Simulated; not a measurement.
# Simulated STM of Co monolayer on Hf(0001), started ferromagnetic, part 2 of 5

What would an STM show on Co monolayer on Hf(0001), started ferromagnetic at several biases?

Plane-wave DFT, PBE, built-in PAW (the session's first sound run).

So far, work function, upper face (eV): step 2 (relaxation) 4.08.

**3. Images and spectra**

This step: plane-wave DFT, PBE, built-in PAW; Tersoff-Hamann images.

In the Tersoff-Hamann model the current follows the density of the states between the Fermi level and the bias, at the tip's place. That density is a faint tail, so the mesh is dense, empty bands are added and converged tightly, and narrow windows give the spectrum.

The input, input.yaml:

```yaml
crystal:
  lattice:
    - [6.4, 0.0, 0.0]
    - [1.6, 2.7712812921, 0.0]
    - [0.0, 0.0, 26.6995584]
  atoms:
    - { symbol: Hf, position: [0.0, 0.0, 0.3183573253] }
    - { symbol: Hf, position: [0.5, 0.0, 0.3183573253] }
    - { symbol: Hf, position: [0.33333333, 0.66666667, 0.4131603914] }
    - { symbol: Hf, position: [0.83333333, 0.66666667, 0.4131603914] }
    - { symbol: Hf, position: [1.62e-08, -1.62e-08, 0.508971706] }
    - { symbol: Hf, position: [0.5000000162, -1.62e-08, 0.508971706] }
    - { symbol: Hf, position: [0.3333333629, 0.6666666371, 0.6070884256] }
    - { symbol: Hf, position: [0.8333333629, 0.6666666371, 0.6070884256] }
    - { symbol: Co, position: [3.55e-08, -3.55e-08, 0.6719077996], spin: 3.0 }
    - { symbol: Co, position: [0.5000000355, -3.55e-08, 0.6719077996], spin: 3.0 }
magnetization:
  spin_polarized: true
kpoints:
  mp_grid: { grid: [12, 24, 1] }
hamiltonian:
  xc: pbe
scf:
  occupations: { method: fermi_dirac, width: 0.05 }
  convergence: { dr2_threshold: 1.0e-09 }
  n_extra_bands: 22
efield:
  axis: 3
  dipole_correction: true
  ramp_position: 0.97
  ramp_width: 0.06
output:
  band_densities:
    - { e_range: [-0.3, 0] }
    - { e_range: [-1.0, 0] }
    - { e_range: [-2.0, 0] }
    - { e_range: [0, 0.3] }
    - { e_range: [0, 1.0] }
    - { e_range: [0, 2.0] }
    - { e_range: [-2.0, -1.8] }
    - { e_range: [-1.8, -1.6] }
    - { e_range: [-1.6, -1.4] }
    - { e_range: [-1.4, -1.2] }
    - { e_range: [-1.2, -1.0] }
    - { e_range: [-1.0, -0.8] }
    - { e_range: [-0.8, -0.6] }
    - { e_range: [-0.6, -0.4] }
    - { e_range: [-0.4, -0.2] }
    - { e_range: [-0.2, 0.0] }
    - { e_range: [0.0, 0.2] }
    - { e_range: [0.2, 0.4] }
    - { e_range: [0.4, 0.6] }
    - { e_range: [0.6, 0.8] }
    - { e_range: [0.8, 1.0] }
    - { e_range: [1.0, 1.2] }
    - { e_range: [1.2, 1.4] }
    - { e_range: [1.4, 1.6] }
    - { e_range: [1.6, 1.8] }
    - { e_range: [1.8, 2.0] }
  band_residual_tolerance: 0.0001
  dos: { projected: true, e_range: [-5, 4] }
  write_potential: true
  write_density: true
  volumetric_format: npy
```

On the command line:

```sh
> dft run input.yaml --threads 4 --pin off --max-ram 12288MiB --backend cpu --events-out ev --progress --plain --runs-dir out
```

Numbers of over 12 decimals in the logs are rounded to 6 here.

Output:

```text
Warning: the band count 143 (scf.n_extra_bands) hosts the net moment |M| = 6.0000 μB (N_el = 242) but caps the reachable moment at 2·n_bands − N_el = 44.0000 μB, below the 149 bands that the automatic rule leaves for it — a moment growing past the seed, or the majority channel's smearing tail, pins there with fewer empty majority states than that count leaves; raise or omit scf.n_extra_bands unless the cap is intended
[...]
Crystal: 10 atoms, lattice volume = 473.549 Å³
Basis set: ecut = 420 eV, 9297 PW (Γ)
Bands: 143, of which v1, the nominal top of the filled ones, is band 121 counted from 1 (120 counted from 0)
Symmetry: 4 space group operations
k-points: 85 of 288 (time reversal used)
[...]
Starting moments: Σ|m| = 6 μB on 2 of 10 sites
[...]
SCF iter   1: F=—  HF=-136021.242569 eV  |F-HF|=—  |Δ(HF+E_count)|=         —  Δρ=4.19e-2 (↑3.77e-2 ↓4.19e-2)  dr2=8.54e1  dr2_m=5.64e0  M=2.924 μB ∫|m|=3.838 μB  β_m=0.58  ethr=3.10e-3  p=-0.000 e·Å  D=-6.75e-9 V/Å  ΔV_dip=0.00 eV  dr2_dipole=2.37e1  V_vac-E_F(+/−)=6.76/6.76 eV  ⟨swp⟩=7.5  Hψ=81503  notcnv=0  defer=101
[...]
SCF iter  25: F=-136018.569383 eV  HF=-136018.569383 eV  |F-HF|=8.73e-11  |Δ(HF+E_count)|=  5.82e-11  Δρ=4.34e-8 (↑3.16e-8 ↓4.34e-8)  dr2=3.52e-11  dr2_m=4.48e-12  M=2.492 μB ∫|m|=3.335 μB  ethr=1.00e-12  p=0.030 e·Å  D=1.15e-2 V/Å  ΔV_dip=-0.31 eV  dr2_dipole=1.51e-11  V_vac-E_F(+/−)=4.09/4.40 eV  ⟨swp⟩=13.3  Hψ=83324  notcnv=0
SCF 1 converged in 25 iterations: F = -136018.569383 eV  dr2 = 3.52e-11
[...]
NSCF: frozen V_eff on 85 k-points
efield: sawtooth ramp at fractional position 0.9700 (kept from the solve that this one continues, or follows in the run), width 0.0600; the density the first Hamiltonian is built on has a dipole p = 0.030 e·Å; the dipole correction subtracts the counter field D = 1.15e-2 V/Å, which shifts the + side's vacuum level by -0.31 eV against the − side's; the planar-averaged density in the ramp window peaks in size at 1.7e-6 e/Å³
SCF converged after 25 iterations
Magnetization: 2.4916 μB (122.2458 up, 119.7542 down)
Absolute magnetization: 3.3412 μB (∫|ρ↑−ρ↓|, with the PAW one-centre terms)
[...]
Per-site moments (μB) at R_I (Å): [(0.000736735, 1.292666), (0.000736735, 1.292666), (-4.1746846402501875e-5, 1.292666), (-4.17468464024972e-5, 1.292666), (0.044340, 1.301652), (0.044340, 1.301652), (-0.060109, 1.044243), (-0.060109, 1.044243), (1.277030, 1.044243), (1.277030, 1.044243)]
Free energy (F): -136018.569383 eV
[...]
Internal energy: -136018.464144 eV  (E = F + TS)
E sigma→0 (E₀):  -136018.516763 eV
Entropy (-TS):   -0.105239 eV (-10.524 meV/atom)
Fermi energy:    5.988531 eV
Dipole field:    D = 0.011518 V/Å  (p = 0.030142 e·Å, saw-weighted, corrected)
Work function:   Φ+ = 4.0906 eV   Φ− = 4.3981 eV
[...]
--- Band table (eV; the first three rows and the last of 170) ---
  k-point 0 ↑: bands = [... 117 lower, 5.1620, 5.7187, 5.9236, 6.3327, 6.3987, 6.4442, 7.0818, 7.1818, ... 18 higher]
  k-point 1 ↑: bands = [... 117 lower, 5.1803, 5.7451, 5.9143, 6.3146, 6.3437, 6.4336, 7.0034, 7.0652, ... 18 higher]
  k-point 2 ↑: bands = [... 117 lower, 5.2206, 5.8058, 5.8760, 6.1897, 6.2505, 6.4146, 6.8111, 6.8331, ... 18 higher]
  k-point 84 ↓: bands = [... 117 lower, 5.3843, 5.5317, 5.5317, 6.0494, 6.0494, 6.2605, 6.2605, 6.5308, ... 18 higher]
--- Band densities, each state counted as filled ---
  window                                       electrons  max residual (eV)  cut levels
  e_range: [-0.3, 0]                 2.215278 + 1.666667             1.6e-6           0
  e_range: [-1, 0]                   5.659722 + 8.420139             1.6e-6           0
  e_range: [-2, 0]                 14.878472 + 14.722222             1.6e-6           0
  e_range: [0, 0.3]                  1.597222 + 2.187500             3.8e-6           0
  e_range: [0, 1]                    5.899306 + 7.406250             4.9e-5           0
  e_range: [0, 2]                  12.121528 + 13.916667             9.1e-6           0
  e_range: [-2, -1.8]                1.680556 + 0.694444             1.3e-6           0
  e_range: [-1.8, -1.6]              2.569444 + 0.500000             1.3e-6           0
  e_range: [-1.6, -1.4]              1.381944 + 1.475694             1.3e-6           0
  e_range: [-1.4, -1.2]              1.770833 + 1.815972             1.1e-6           0
  e_range: [-1.2, -1]                1.815972 + 1.815972             1.2e-6           0
  e_range: [-1, -0.8]                1.062500 + 2.468750             1.2e-6           0
  e_range: [-0.8, -0.6]              1.125000 + 1.802083             1.2e-6           0
  e_range: [-0.6, -0.4]              1.006944 + 1.690972             1.3e-6           0
  e_range: [-0.4, -0.2]              0.885417 + 1.267361             1.3e-6           0
  e_range: [-0.2, 0]                 1.579861 + 1.190972             1.6e-6           0
  e_range: [0, 0.2]                  1.034722 + 1.375000             3.8e-6           0
  e_range: [0.2, 0.4]                1.177083 + 1.458333             3.6e-6           0
  e_range: [0.4, 0.6]                1.201389 + 1.510417             4.8e-5           0
  e_range: [0.6, 0.8]                0.875000 + 1.597222             4.9e-5           0
  e_range: [0.8, 1]                  1.611111 + 1.465278             4.7e-5           0
  e_range: [1, 1.2]                  1.635417 + 1.593750             4.6e-5           0
  e_range: [1.2, 1.4]                1.204861 + 1.715278             8.0e-6           0
  e_range: [1.4, 1.6]                1.010417 + 1.006944             9.1e-6           0
  e_range: [1.6, 1.8]                1.142361 + 1.006944             7.6e-6           0
  e_range: [1.8, 2]                  1.229167 + 1.187500             6.8e-6           0
```

Run time: 30 min. Hardware: 4 threads of Arm Neoverse V1, shared host; peak memory 10 GiB.

Reading the cycles: dr2 is the Hartree energy of the density residual (eV), the measure of convergence; HF is the Harris–Foulkes estimate of the energy, which meets the free energy F at convergence.

This step gave:

```yaml
energy_at_zero_smearing: -136018.5168 eV
total_moment: 2.492 μB
work_function_upper_face: 4.091 eV
work_function_lower_face: 4.398 eV
dipole_along_the_normal: 0.03014 e·Å
decay_constant_at_minus_0p3_v: 1.123 Å⁻¹
decay_constant_at_minus_1_v: 1.146 Å⁻¹
decay_constant_at_minus_2_v: 1.182 Å⁻¹
decay_constant_at_plus_0p3_v: 1.068 Å⁻¹
decay_constant_at_plus_1_v: 0.9833 Å⁻¹
decay_constant_at_plus_2_v: 0.9286 Å⁻¹
step_between_the_vacuum_levels: -0.3075 eV
```

Tip height over the top atom over a1 and a2. Constant current at the density 2.562e-05 e/Å^3, sample bias +0.3 V, tip polarisation 0.4 along the up spin.

Ten even steps from '_' (3.471 Å) to '@' (3.544 Å):
```
@@@@%%**--::..::==**%%@@@@%%**==::..::--**%%@@
@@@@%%**==::....--++##@@@@%%**==::....--++##@@
%%@@%%**==::....::++##%%@@%%**==::....::==**%%
%%%%##**==::____::==**##%%%%**==::..__..--++##
######**==::____..--++**####**==::..____::==**
******++==::______::==++******==::..____..--++
++++**++--::______..--==++**++==::..____..::==
--==++==--::________::--==++==--::..______..--
----====--::________..::--====--::..______..::
::------::::..______..::::------::..________..
..::::::::....______....::::::::::..______....
....::::::................::::::..............
................::::::................::::::..
::..........::::::::::::............::::::::::
--::........::----------::........::::--------
----........::--========--::......::--========
++--::......::--++++++++==::......::--==++++++
**==--......::==++******++--::....::--++******
##++==::....::==++######**==::....::--++**####
%%**==--....::==**##%%%%##++--::..::--++##%%%%
%%##++--::..::==**##@@@@%%**==::..::--++##%%@@
@@%%**==::..::--**##@@@@%%##==--....--++##@@@@
@@@@##++--..::--++##@@@@@@##++--::..--++##@@@@
@@@@##++--....--++##@@@@@@%%**--::..::==**%%@@
```
Columns: a1 from 0 to 0.978; rows upwards: a2 from 0 to 0.958.

Tip height over the top atom over a1 and a2. Constant current at the density 8.231e-04 e/Å^3, sample bias +2 V.

Ten even steps from '0' (3.479 Å) to '9' (3.527 Å):
```
99864223578998753234689
99865323468998753224679
89875322457898753223578
88865322356888754223467
77765322345777654322456
66665322235666654322345
55654322234556553322335
44544322223445443222234
33333322223333333222223
22322222222223222222222
22222222222222222222222
21111222332211111223322
21101123333211001223332
21000123443321001233443
32100123454321000134544
42100023555431000134555
53200023566542000135666
64210023567653100135676
75310023578764200135777
86421123678875311135788
87531123679986321135789
98642123579987521135799
99753223579997532235799
99753223579998642234789
```
Columns: a1 from 0 to 0.978; rows upwards: a2 from 0 to 0.958.

Tip height over the top atom over a1 and a2. Constant current at the density 3.320e-05 e/Å^3, sample bias -0.3 V, tip polarisation 0.4 along the up spin.

Ten even steps from '0' (3.467 Å) to '9' (3.535 Å):
```
99864223478998743234689
99864222468998753223579
99864211357898753112468
88864211246888753112367
78764210135788753101246
67764210024677653100235
56664210013566643100134
46654210012456643100024
45554210002345543100013
34544310001344443200012
33444321011234443210012
23443321112234443221112
33333332222233333322222
33333333333333333333333
43333334444433333334444
44433344455444333444554
55433345566554333445666
65443345667665433456676
76543345677765433456777
87643345788876543456788
98653345789987543356889
98754335689997643346899
99764334689998643345799
99864333579998643235789
```
Columns: a1 from 0 to 0.978; rows upwards: a2 from 0 to 0.958.

Tip height over the top atom over a1 and a2. Constant current at the density 1.369e-04 e/Å^3, sample bias -2 V, tip polarisation 0.4 along the up spin.

Ten even steps from '_' (3.487 Å) to '@' (3.509 Å):
```
@@@@%%##++==--==++##@@@@@@@@##++==--==++##%%@@
@@@@%%##++------++**%%@@@@@@##++==----==**%%@@
@@@@%%##++--::::==++##@@@@@@##++==::::--++##@@
%%@@%%##++--....--++##%%@@@@##++--::..::==**%%
%%@@%%##++--..__::==**##%%%%##++--..__..--++##
##%%%%##++--..__..--++##%%%%##++--..____::==**
**##%%##++--..____::==**##%%##++==..____..--++
++######++--..____..--++######++==..____..--++
++**##**++==..____..--++**####**==::______::==
++******++==::____..::==++******++--..____::==
==++****++++--......::==++******++--::....::--
==++******++==::....::==++******++==--::..::--
==++******++==----::--==++++****++++==--::--==
++++******++++====--====++++****++++++==--====
++++********++++++++++++++********++++++++++++
++**************++++++++**************++++++++
**********************************************
####**********############**********##########
%%####********####%%%%%%%%##********####%%%%%%
%%%%##********##%%%%@@@@%%##****++**##%%%%@@@@
@@%%%%****++**##%%@@@@@@@@%%##**++++**##%%@@@@
@@@@%%##++++++**##@@@@@@@@%%##**++++**##%%@@@@
@@@@%%##++++++++##%%@@@@@@%%##**++++++##%%@@@@
@@@@%%##++====++**%%@@@@@@@@##++++==++**%%@@@@
```
Columns: a1 from 0 to 0.978; rows upwards: a2 from 0 to 0.958.

Density over a1 and a2. Constant height 3.5 Å over the top atom, sample bias -0.3 V.

Ten even steps from '0' (2.69 × 1e-5 e/Å³) to '9' (3.13 × 1e-5 e/Å³):
```
99864222468998642224689
99864212357998642123579
89864211247898642112468
88764211236788642101357
77764200135677642101246
67754200024567642100135
56654200013466542100124
45553200002355542100023
34543210001345442100012
23443210001234432100012
23333211001233332210012
23333221111223332211112
22333222222223333222222
23333322222223333222222
33333333333333333333333
43332334444433323334444
54333334555543333345555
65433334566654333345666
76433334677765433345777
87543334678875433346788
87643334688986433346789
98653234689987532345799
99753224579997542235799
99753223579998642234689
```
Columns: a1 from 0 to 0.978; rows upwards: a2 from 0 to 0.958.

Local density of states 4 A over the top atom against energy, zero at the Fermi level; values in e/(Å³ eV):

```csv
energy (eV),mean over the cell,over the first top atom,over the second top atom,over Co (atom 9),over Hf (atom 7)
-1.90,1.5e-5,1.5e-5,1.5e-5,1.5e-5,1.5e-5
-1.70,5.7e-6,5.1e-6,5.1e-6,5.1e-6,6.0e-6
-1.50,7.3e-6,6.8e-6,6.8e-6,6.8e-6,7.5e-6
-1.30,2.8e-5,2.8e-5,2.8e-5,2.8e-5,2.7e-5
-1.10,3.9e-5,4.1e-5,4.1e-5,4.1e-5,3.7e-5
-0.90,3.1e-6,2.0e-6,2.0e-6,2.0e-6,3.4e-6
-0.70,5.2e-6,3.3e-6,3.3e-6,3.3e-6,6.4e-6
-0.50,1.7e-5,1.5e-5,1.5e-5,1.5e-5,1.8e-5
-0.30,3.4e-5,3.4e-5,3.4e-5,3.4e-5,3.4e-5
-0.10,3.9e-5,4.1e-5,4.1e-5,4.1e-5,3.7e-5
0.10,2.7e-5,2.9e-5,2.9e-5,2.9e-5,2.6e-5
0.30,3.7e-5,3.9e-5,3.9e-5,3.9e-5,3.6e-5
0.50,9.4e-5,1.0e-4,1.0e-4,1.0e-4,9.2e-5
0.70,1.9e-4,2.0e-4,2.0e-4,2.0e-4,1.8e-4
0.90,4.7e-5,4.8e-5,4.8e-5,4.8e-5,4.6e-5
1.10,6.2e-5,6.2e-5,6.2e-5,6.2e-5,6.2e-5
1.30,1.5e-4,1.5e-4,1.5e-4,1.5e-4,1.6e-4
1.50,3.7e-4,3.8e-4,3.8e-4,3.8e-4,3.6e-4
1.70,4.1e-4,4.3e-4,4.3e-4,4.3e-4,4.1e-4
1.90,2.5e-4,2.6e-4,2.6e-4,2.6e-4,2.5e-4
```

Spin polarisation of the vacuum states at 4 A against energy, zero at the Fermi level:

```csv
energy (eV),mean over the cell,over the first top atom,over the second top atom,over Co (atom 9),over Hf (atom 7)
-1.90,0.875,0.850,0.850,0.850,0.877
-1.70,0.883,0.772,0.773,0.772,0.920
-1.50,-0.619,-0.775,-0.774,-0.775,-0.575
-1.30,0.272,0.285,0.285,0.285,0.252
-1.10,0.721,0.756,0.756,0.756,0.725
-0.90,-0.441,-0.441,-0.441,-0.441,-0.490
-0.70,-0.100,0.365,0.360,0.365,-0.339
-0.50,-0.168,0.0253,0.0239,0.0253,-0.267
-0.30,-0.334,-0.301,-0.302,-0.301,-0.350
-0.10,0.193,0.197,0.197,0.197,0.177
0.10,0.236,0.240,0.239,0.240,0.229
0.30,0.695,0.679,0.679,0.679,0.709
0.50,0.103,0.0877,0.0878,0.0877,0.101
0.70,-0.958,-0.959,-0.959,-0.959,-0.957
0.90,-0.164,-0.237,-0.237,-0.237,-0.157
1.10,-0.176,-0.190,-0.190,-0.190,-0.169
1.30,-0.116,-0.103,-0.104,-0.103,-0.117
1.50,0.401,0.406,0.406,0.406,0.400
1.70,-0.285,-0.277,-0.277,-0.277,-0.275
1.90,-0.583,-0.570,-0.570,-0.570,-0.545
```

States from -2 to 0 eV. Table of planar mean of the window's density by height over the top atom:

```csv
height over the top atom (Å),planar mean of the window's density (e/Å³)
1.50,0.0143
1.75,0.00786
2.00,0.00431
2.25,0.00238
2.50,0.00132
2.75,7.3e-4
3.00,4.1e-4
3.25,2.3e-4
3.50,1.3e-4
3.75,7.0e-5
4.00,3.9e-5
4.25,2.1e-5
4.50,1.2e-5
4.75,6.5e-6
5.00,3.6e-6
5.25,2.0e-6
5.50,1.1e-6
5.75,6.1e-7
6.00,3.4e-7
6.25,1.9e-7
6.50,1.1e-7
6.75,6.1e-8
7.00,3.5e-8
```

Projected DOS per atom over height of the atomic layer and energy from the Fermi level. Layers: Hf2 Hf2 Hf2 Hf2 Co2 from below.

Ten even steps from '_' (0.10 states/eV) to '@' (4.26 states/eV), each cell a mean:
```
--::..::__
..________
--..::::__
..::::::__
..::::::__
::----::..
--------::
--::::::::
==..::..--
--..::..--
::::--..++
----::..%%
::::::::%%
__......@@
......::++
......::==
......::--
__........
______..__
__________
__________
__________
```
Columns: height of the atomic layer (Å) from 8.5 to 17.9 (not evenly spaced); rows upwards: energy from the Fermi level (eV) from -4.97 to 3.36.

Site moment by atom:

```csv
atom,site moment (μB)
Hf1,0.00
Hf2,0.00
Hf3,0.00
Hf4,0.00
Hf5,0.04
Hf6,0.04
Hf7,-0.06
Hf8,-0.06
Co9,1.28
Co10,1.28
```

Spin density in the ca plane at fractional y = 0.000, with atoms of Hf and Co within 0.2 Å of it.

Ten even steps from '0' (0.0 e/Å³) to '9' (3.1 e/Å³), each cell a mean:
```
00000000000000000000000145100000000000000000
00000000000000000000000000000000000000000000
00000000000000000000000000000000000000000000
00000000000000000000000000000000000000000000
00000000000000000000000000000000000000000000
00000000000000000000000000000000000000000000
00000000000000000000000000000000000000000000
00000000000000000000000155100000000000000000
00000000000000000000000299200000000000000000
00000000000000000000000012000000000000000000
00000000000000000000000000000000000000000000
00000000000000000000000000000000000000000000
00000000000000000000000000000000000000000000
00000000000000000000000000000000000000000000
00000000000000000000000000000000000000000000
00000000000000000000000022000000000000000000
00000000000000000000000299200000000000000000
```
Columns run along c (16.0 Å, from fractional 0.34 to 0.94 of the cell), rows up along a (6.4 Å). Atoms in or near the plane, at fractional coordinates: Hf at (0.51, 0.00), Hf at (0.51, 0.50), Co at (0.67, 0.00), Co at (0.67, 0.50).

[end of part 2 of 5]

[Logs are printed without paths, hosts, clocks, repeated set-up lines and the standing remarks that a program may print on its own settings, such as how far it seeks lower states.]

[Hosts, paths, dates, database ids (printed as entryN), source tags and the programs' standing remarks are cut or masked in the printed files.]
